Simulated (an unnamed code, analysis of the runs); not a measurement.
# Scatterers in a linear C chain, part 2 of 5

Wanted: T(E), conductance and thermopower of the chain with each of a few defects.

unnamed code; DFT LDA, plane waves, PAW; relaxation of a chain's period (the session's first sound run).

So far, conductance of the lead as this run defines it (G₀): step 3 (the wire at its relaxed period) 2.00.

### 4. Transmission between the leads, 16 atoms, spin none, defect one atom moved sideways, not relaxed

This step: DFT LDA, plane waves, PAW; transmission of a junction in a chain (unnamed code).

System of this step: linear C chain, one atom moved sideways, not relaxed. The cell holds 16 atoms: 16 C. Cell: a = 7.500 Å, b = 7.500 Å, c = 20.407 Å, α = 90.0°, β = 90.0°, γ = 90.0°. Regions: held atoms, 8 atoms (8 C); free atoms, 8 atoms (8 C). Vacuum lies along a and b. The structure's axis is c.

The cell is now read as a scatterer between two semi-infinite leads, named by two sites one period apart. The scattering states in its self-consistent potential are matched to the leads' states at each energy. One point across is taken, as for a wire in vacuum.

Input file input.yaml:

```yaml
crystal:
  lattice:
    - [7.5, 0.0, 0.0]
    - [0.0, 7.5, 0.0]
    - [0.0, 0.0, 20.4067574276]
  atoms:
    - { symbol: C, position: [0.5, 0.5, 0.0] }
    - { symbol: C, position: [0.5, 0.5, 0.0625] }
    - { symbol: C, position: [0.5, 0.5, 0.125] }
    - { symbol: C, position: [0.5, 0.5, 0.1875] }
    - { symbol: C, position: [0.5, 0.5, 0.25] }
    - { symbol: C, position: [0.5, 0.5, 0.3125] }
    - { symbol: C, position: [0.5, 0.5, 0.375] }
    - { symbol: C, position: [0.5, 0.5, 0.4375] }
    - { symbol: C, position: [0.66, 0.5, 0.5] }
    - { symbol: C, position: [0.5, 0.5, 0.5625] }
    - { symbol: C, position: [0.5, 0.5, 0.625] }
    - { symbol: C, position: [0.5, 0.5, 0.6875] }
    - { symbol: C, position: [0.5, 0.5, 0.75] }
    - { symbol: C, position: [0.5, 0.5, 0.8125] }
    - { symbol: C, position: [0.5, 0.5, 0.875] }
    - { symbol: C, position: [0.5, 0.5, 0.9375] }
kpoints:
  mp_grid: { grid: [1, 1, 6] }
scf:
  occupations: { method: fermi_dirac, width: 0.05 }
hamiltonian:
  xc: lda
output:
  transmission:
    e_range: [-2, 2]
    de: 0.035
    kmesh: [1, 1]
    reduced_basis: true
    leads: [[15, 0]]
  dos: { projected: true, e_range: [-4, 3] }
  write_potential: true
  write_density: true
  volumetric_format: npy
  elf: true
```

The run is started by

```
$ dft run input.yaml --threads 4 --pin off --max-ram 8192MiB --backend cpu --events-out ev --progress --plain --runs-dir out
```

Numbers of over 12 decimals in the logs are rounded to 6 here.

What it wrote:

```text
[...]
Crystal: 16 atoms, lattice volume = 1147.880 Å³
Basis set: ecut = 420 eV, 22501 PW (Γ)
Bands: 48, of which v1, the nominal top of the filled ones, is band 32 counted from 1 (31 counted from 0)
Symmetry: 4 space group operations
[...]
k-points: 4 of 6
[...]
SCF iter   1: F=—  HF=-3862.121324 eV  |F-HF|=—  |Δ(HF+E_count)|=         —  Δρ=5.09e-3  dr2=3.45e-1  ethr=1.77e-3  ⟨swp⟩=13.5  Hψ=1328  notcnv=0  defer=14
[...]
SCF iter   9: F=-3862.105745 eV  HF=-3862.105745 eV  |F-HF|=2.56e-8  |Δ(HF+E_count)|=   1.84e-6  Δρ=2.67e-6  dr2=9.13e-8  ethr=1.56e-10  ⟨swp⟩=19.0  Hψ=1130  notcnv=0
SCF 1 converged in 9 iterations: F = -3862.105745 eV  dr2 = 9.13e-8
[...]
transmission: 26 of 156 steps passed
transmission: 52 of 156 steps passed
[...]
transmission: 156 of 156 steps passed
WARN: The output density's exchange-correlation potential varies sharply where the density is thin. Do not read a vacuum level from v_tot or v_xc, or from such a field of the output density. On a cell that repeats whose density bears no net charge and no dipole along the vacuum's axis use v_es (v_loc + v_h of the components); under efield.dipole_correction with no amplitude use v_es + v_field, which holds any externa [...]
SCF converged after 9 iterations
Free energy (F): -3862.105745 eV
[...]
Internal energy: -3862.051085 eV  (E = F + TS)
E sigma→0 (E₀):  -3862.078415 eV
Entropy (-TS):   -0.054660 eV (-3.416 meV/atom)
Fermi energy:    -4.162101 eV
[...]
--- Band table (eV) ---
  k-point 0: bands = [... 28 lower, -6.1297, -5.7324, -5.0103, -4.1503, -3.9606, -3.8563, -2.8649, -1.8876, ... 12 higher]
  k-point 1: bands = [... 28 lower, -6.0872, -5.6089, -5.0513, -4.2758, -4.1116, -3.5310, -2.8826, -2.0281, ... 12 higher]
  k-point 2: bands = [... 28 lower, -6.0070, -5.3639, -5.1320, -4.6110, -4.0378, -3.1659, -2.9203, -2.3219, ... 12 higher]
  k-point 3: bands = [... 28 lower, -5.9672, -5.1842, -5.1727, -4.8160, -4.0018, -2.9405, -2.9244, -2.5472, ... 12 higher]
--- Transmission ---
  basis      : 497 plane waves across, 26 finite elements along
  points     : 1, standing for a mesh of 1 x 1
[...]
crystal 0  : C1, at the sites [15, 0], period 1.2754 Å, over 19.13 Å; its Hamiltonian steps by up to 13.9 meV
[...]
filled         : 67.3 meV over the level at which it is neutral
    channels       : 2.000000e0 a spin
[...]
junction   : crystal 0 to crystal 0, 0.11 to 19.24 Å
    transmission   : 9.830170e-1 a spin
    error estimate : 1.483621e-4 a spin from the reduction of the transverse basis, at the most 2.002493e-4 at -0.985000 eV
    conductance    : 1.3549e14 S/m² at 300 K (1.3550e14 on every other energy)
    error estimate : 0.0 % from the energy spacing and 0.0 % from band edges of the leads and from resonances (wavevectors taken as independent; lower de), 0.0 % from the reduction of the transverse basis, 0.5 % from the steps of its leads' Hamiltonians or their offsets (lay more layers), 1.1 % from the distance to neutral
    resistance     : 3.7508e-3 Ω µm² beyond half of each lead's own
```

Run time: 19 s. Hardware: 4 threads of Arm Neoverse V1, shared host; peak memory 1.2 GiB.

Numbers from this step:

* energy at zero smearing: -3862.0784 eV
* transmission at the energy nearest the Fermi level, one spin: 0.9830
* step of the lead's Hamiltonian: 13.9 meV
* conductance of the junction: 0.9836 G₀

Table of transmission, one spin by energy, zero at the Fermi level:

```csv
energy (eV),"transmission, one spin"
-2.00,0.420
-1.90,0.442
-1.79,0.470
-1.69,0.500
-1.58,0.534
-1.48,0.570
-1.37,0.607
-1.23,0.657
-1.12,0.694
-1.02,0.730
-0.92,0.765
-0.81,0.798
-0.70,0.829
-0.60,0.857
-0.49,0.884
-0.39,0.908
-0.28,0.931
-0.18,0.952
-0.07,0.971
-0.01,0.983
0.07,0.994
0.17,1.01
0.28,1.02
0.38,1.03
0.48,1.03
0.59,1.03
0.69,1.02
0.80,1.00
0.91,0.977
1.01,0.946
1.11,0.908
1.22,0.865
1.36,0.802
1.47,0.751
1.57,0.699
1.68,0.648
1.78,0.597
1.89,0.549
1.99,0.504
```

The open channels of the lead, one spin stays at 2 for energy from -2 to 1.99 eV.

Projected DOS an atom over height of the atomic layer and energy from the Fermi level. Layers: C C C C C C C C C C C C C C C C (hydrogen named only where alone); broadened by a Gaussian of 0.15 eV, since few k-points sample the long cell.

Values in states/eV, 22 rows by 16 columns, each cell a mean:
```
0.41 0.07 0.35 0.16 0.23 0.29 0.12 0.50 0.59 0.50 0.12 0.29 0.23 0.16 0.35 0.07
0.41 0.14 0.37 0.21 0.27 0.32 0.18 0.52 0.87 0.52 0.18 0.32 0.27 0.21 0.37 0.14
0.12 0.11 0.12 0.12 0.11 0.12 0.11 0.15 0.56 0.15 0.11 0.12 0.11 0.12 0.12 0.11
0.10 0.09 0.10 0.09 0.10 0.09 0.11 0.09 0.53 0.09 0.11 0.09 0.10 0.09 0.10 0.09
0.09 0.21 0.09 0.21 0.09 0.21 0.09 0.26 0.56 0.26 0.09 0.21 0.09 0.21 0.09 0.21
0.04 0.58 0.05 0.58 0.05 0.59 0.06 0.77 0.58 0.77 0.06 0.59 0.05 0.58 0.05 0.58
0.06 0.37 0.06 0.37 0.07 0.37 0.07 0.48 0.46 0.48 0.07 0.37 0.07 0.37 0.06 0.37
0.06 0.19 0.06 0.19 0.07 0.18 0.08 0.19 0.48 0.19 0.08 0.18 0.07 0.19 0.06 0.19
0.13 0.14 0.13 0.15 0.12 0.17 0.10 0.23 0.52 0.23 0.10 0.17 0.12 0.15 0.13 0.14
0.52 0.04 0.48 0.12 0.38 0.25 0.25 0.62 0.54 0.62 0.25 0.25 0.38 0.12 0.48 0.04
0.49 0.04 0.44 0.13 0.33 0.28 0.19 0.58 0.35 0.58 0.19 0.28 0.33 0.13 0.44 0.04
0.30 0.05 0.26 0.13 0.16 0.24 0.07 0.35 0.37 0.35 0.07 0.24 0.16 0.13 0.26 0.05
0.15 0.17 0.17 0.14 0.19 0.14 0.17 0.28 0.48 0.28 0.17 0.14 0.19 0.14 0.17 0.17
0.02 0.47 0.18 0.21 0.44 0.03 0.47 0.41 0.64 0.41 0.47 0.03 0.44 0.21 0.18 0.47
0.02 0.44 0.20 0.15 0.46 0.04 0.37 0.44 0.29 0.44 0.37 0.04 0.46 0.15 0.20 0.44
0.11 0.38 0.24 0.17 0.41 0.13 0.31 0.48 0.51 0.48 0.31 0.13 0.41 0.17 0.24 0.38
0.35 0.17 0.20 0.36 0.14 0.25 0.36 0.40 1.00 0.40 0.36 0.25 0.14 0.36 0.20 0.17
0.35 0.12 0.15 0.35 0.10 0.19 0.34 0.37 0.63 0.37 0.34 0.19 0.10 0.35 0.15 0.12
0.57 0.28 0.24 0.58 0.32 0.22 0.57 0.79 0.90 0.79 0.57 0.22 0.32 0.58 0.24 0.28
0.41 0.24 0.22 0.41 0.27 0.21 0.42 0.74 0.83 0.74 0.42 0.21 0.27 0.41 0.22 0.24
0.13 0.24 0.32 0.20 0.14 0.30 0.34 0.49 0.48 0.49 0.34 0.30 0.14 0.20 0.32 0.24
0.11 0.58 0.94 0.43 0.14 0.73 0.97 0.74 0.44 0.74 0.97 0.73 0.14 0.43 0.94 0.58
```
Columns: height of the atomic layer (Å) from 0 to 19.1; rows upwards: energy from the Fermi level (eV) from -3.98 to 1.47.

Electrostatic potential energy in the ca plane at fractional y = 0.500, with atoms of C within 0.2 Å of it. With pseudopotentials it is smooth inside the atoms' cores, unlike the true potential.

Ten even steps from '0' (-73 eV) to '9' (2 eV), each cell a mean:
```
99999999999999999999999999999999999999999999
99999999999999999999999999999999999999999999
99999999999999999999999999999999999999999999
99999999999999999999999999999999999999999999
99999999999999988999999999999999999999999999
99999999999999842599999999999999999999999999
99999999999999610389999999999999999999999999
98899889889988731588898899889889988988998898
75366347546634777863475366347536634753663475
41023004102300699840041023004102300410220040
52144125214412799951252144125214412521441252
87788778778877999987787788778768877876887787
99999999999999999999999999999999999999999999
99999999999999999999999999999999999999999999
99999999999999999999999999999999999999999999
99999999999999999999999999999999999999999999
99999999999999999999999999999999999999999999
99999999999999999999999999999999999999999999
99999999999999999999999999999999999999999999
99999999999999999999999999999999999999999999
```
Columns run along c (16.0 Å, from fractional 0.22 to 1.00 of the cell; values clipped at the 3rd and 97th percentile), rows up along a (7.5 Å). Atoms in or near the plane, at fractional coordinates: C at (0.25, 0.50), C at (0.31, 0.50), C at (0.38, 0.50), C at (0.44, 0.50), C at (0.50, 0.66), C at (0.56, 0.50), C at (0.62, 0.50), C at (0.69, 0.50), C at (0.75, 0.50), C at (0.81, 0.50), C at (0.88, 0.50), C at (0.94, 0.50).

Valence density in the ca plane at fractional y = 0.500, with atoms of C within 0.2 Å of it. It is the smooth field of the valence electrons, not physical close to the nuclei.

Ten even steps from '0' (0.0 e/Å³) to '9' (2.4 e/Å³), each cell a mean:
```
00000000000000000000000000000000000000000000
00000000000000000000000000000000000000000000
00000000000000000000000000000000000000000000
00000000000000000000000000000000000000000000
00000000000000122100000000000000000000000000
00000000000000256410000000000000000000000000
00000000000001366521000000000000000000000000
11111111111112454432111111111111111111111111
55555555555545432345555555555555555555555555
99899889889977421267899899889989988998998899
77777777767766310146777677777777777777777777
33333333333332100013333333333333333333333333
00000000000000000000000000000000000000000000
00000000000000000000000000000000000000000000
00000000000000000000000000000000000000000000
00000000000000000000000000000000000000000000
00000000000000000000000000000000000000000000
00000000000000000000000000000000000000000000
00000000000000000000000000000000000000000000
00000000000000000000000000000000000000000000
```
Columns run along c (16.0 Å, from fractional 0.22 to 1.00 of the cell), rows up along a (7.5 Å). Atoms in or near the plane, at fractional coordinates: C at (0.25, 0.50), C at (0.31, 0.50), C at (0.38, 0.50), C at (0.44, 0.50), C at (0.50, 0.66), C at (0.56, 0.50), C at (0.62, 0.50), C at (0.69, 0.50), C at (0.75, 0.50), C at (0.81, 0.50), C at (0.88, 0.50), C at (0.94, 0.50).

ELF in the ca plane at fractional y = 0.500, with atoms of C within 0.2 Å of it. It is the smooth field of the valence electrons, not physical close to the nuclei.

Ten even steps from '0' (0.00) to '9' (0.95), each cell a mean:
```
00000000000000122210000000000000000000000000
00000000000002466531000000000000000000000000
00000000000004788862000000000000000000000000
00000000000015899973000000000000000000000000
00000000000016999983000000000000000000000000
12222211121016888983001211122222112222221222
44555444454226852784234544445544444554444455
77677667777657863786577777677767767776776677
87588568668847965895687588568758856875885687
94178149417814853781495178148417714841771494
95378359537836852783585388358638835862883595
87788678768878831687787688678768867876886787
66666556566677620477766565566666656666665566
33333323334455300145443332233333333333333333
11111100111222100012221110011111111111111111
00000000000010000000000000000000000000000000
00000000000000000000000000000000000000000000
00000000000000000000000000000000000000000000
00000000000000000000000000000000000000000000
00000000000000000000000000000000000000000000
```
Columns run along c (16.0 Å, from fractional 0.22 to 1.00 of the cell), rows up along a (7.5 Å). Atoms in or near the plane, at fractional coordinates: C at (0.25, 0.50), C at (0.31, 0.50), C at (0.38, 0.50), C at (0.44, 0.50), C at (0.50, 0.66), C at (0.56, 0.50), C at (0.62, 0.50), C at (0.69, 0.50), C at (0.75, 0.50), C at (0.81, 0.50), C at (0.88, 0.50), C at (0.94, 0.50).

By hand: the program gives 1.3549 × 10^14 S/m² over the cell's cross-section of 56.25 Å² = 5.625 × 10^-19 m², so one cell conducts 7.621 × 10^-5 S. Divided by G0 = 2e²/h = 7.748 × 10^-5 S this is 0.984 G0, a resistance of 13.1 kΩ.

The conductance is 0.984 G₀, with 2 channels a spin open in the lead. The lead's Hamiltonian steps by 13.9 meV, which the program lets pass, though it counts in the error estimate.

### 5. Conductance and thermopower from T(E), 16 atoms

This step: Landauer integrals over the computed T(E), interpolated linearly between its energies (analysis of the runs above).

Conductance and thermopower are moments of T(E) over the thermal window; sliding the window along E stands for a gate that leaves T(E) rigid.

Numbers from this step:

```yaml
conductance_at_300_k_interpolated_from_t_e: 0.9836 G₀
thermopower_at_300_k: -1.195 μV/K
lorenz_number_over_l0: 0.9986
```

T(E) held rigid; rough near sharp steps of T(E). Table of conductance at 300 K by shift of the leads' level:

shift of the leads' level (eV), conductance at 300 K (G₀) and a bar from the least value:
```
    -1.65       0.51 
    -1.55       0.54 ##
    -1.45       0.58 ####
    -1.40       0.60 #####
    -1.30       0.63 #######
    -1.20       0.67 #########
    -1.10       0.70 ###########
    -1.05       0.72 ############
    -0.95       0.75 ##############
    -0.85       0.79 ################
    -0.75       0.82 ##################
    -0.65       0.84 ###################
    -0.60       0.86 ####################
    -0.50       0.88 ######################
    -0.40       0.91 #######################
    -0.30       0.93 ########################
    -0.20       0.95 #########################
    -0.15       0.96 ##########################
    -0.05       0.98 ###########################
     0.05       0.99 ############################
     0.15       1.01 #############################
     0.20       1.01 #############################
     0.30       1.02 ##############################
     0.40       1.03 ##############################
     0.50       1.03 ##############################
     0.60       1.03 ##############################
     0.65       1.02 ##############################
     0.75       1.01 #############################
     0.85       0.99 ############################
     0.95       0.96 ##########################
     1.05       0.93 ########################
     1.10       0.91 #######################
     1.20       0.87 #####################
     1.30       0.83 ##################
     1.40       0.78 ################
     1.45       0.76 ##############
     1.55       0.71 ###########
     1.65       0.66 #########
```

T(E) held rigid; rough near sharp steps of T(E). Thermopower at 300 K against shift of the leads' level:

```csv
shift of the leads' level (eV),thermopower at 300 K (μV/K)
-1.65,-4.51
-1.55,-4.52
-1.40,-4.35
-1.30,-4.15
-1.20,-3.90
-1.10,-3.62
-0.95,-3.18
-0.85,-2.89
-0.75,-2.62
-0.65,-2.36
-0.50,-2.03
-0.40,-1.83
-0.30,-1.66
-0.15,-1.43
-0.05,-1.27
0.05,-1.11
0.15,-0.924
0.30,-0.577
0.40,-0.287
0.50,0.0572
0.65,0.677
0.75,1.15
0.85,1.67
0.95,2.20
1.10,3.02
1.20,3.55
1.30,4.04
1.40,4.50
1.55,5.08
1.65,5.40
```

The two levels move by half the bias each and T(E) is held rigid. Table of current from the zero-bias T(E) by bias:

```csv
bias (V),current from the zero-bias T(E) (μA)
0.000,0
0.100,7.62
0.200,15.2
0.300,22.8
0.400,30.4
0.500,38.0
0.600,45.6
0.700,53.1
0.800,60.6
0.900,68.1
1.000,75.5
1.100,82.9
1.200,90.2
1.300,97.5
1.400,105
1.500,112
1.600,119
1.700,126
1.800,133
1.900,139
2.000,146
```

By hand, Mott's formula: S = −(π²k²T/3e) d ln T/dE, and π²k²T/3e = 7.33 μV/K × eV at 300 K. The computed T is 0.971 at -0.075 eV and 0.994 at +0.065 eV, so d ln T/dE ≈ 0.165 per eV and S ≈ -1.21 μV/K, against -1.19 from the integrals.

The thermopower is -1.19 μV/K. The Lorenz ratio is 1.00, where the Wiedemann-Franz law gives 1. Moving the level by up to 0.1 eV either way gives -1.4 to -1.0 μV/K.

[end of part 2 of 5]

[Logs are printed without paths, hosts, clocks, repeated set-up lines and the standing remarks that a program may print on its own settings, such as how far it seeks lower states.]

[Hosts, paths, dates, database ids (printed as entryN), source tags and the programs' standing remarks are cut or masked in the printed files.]
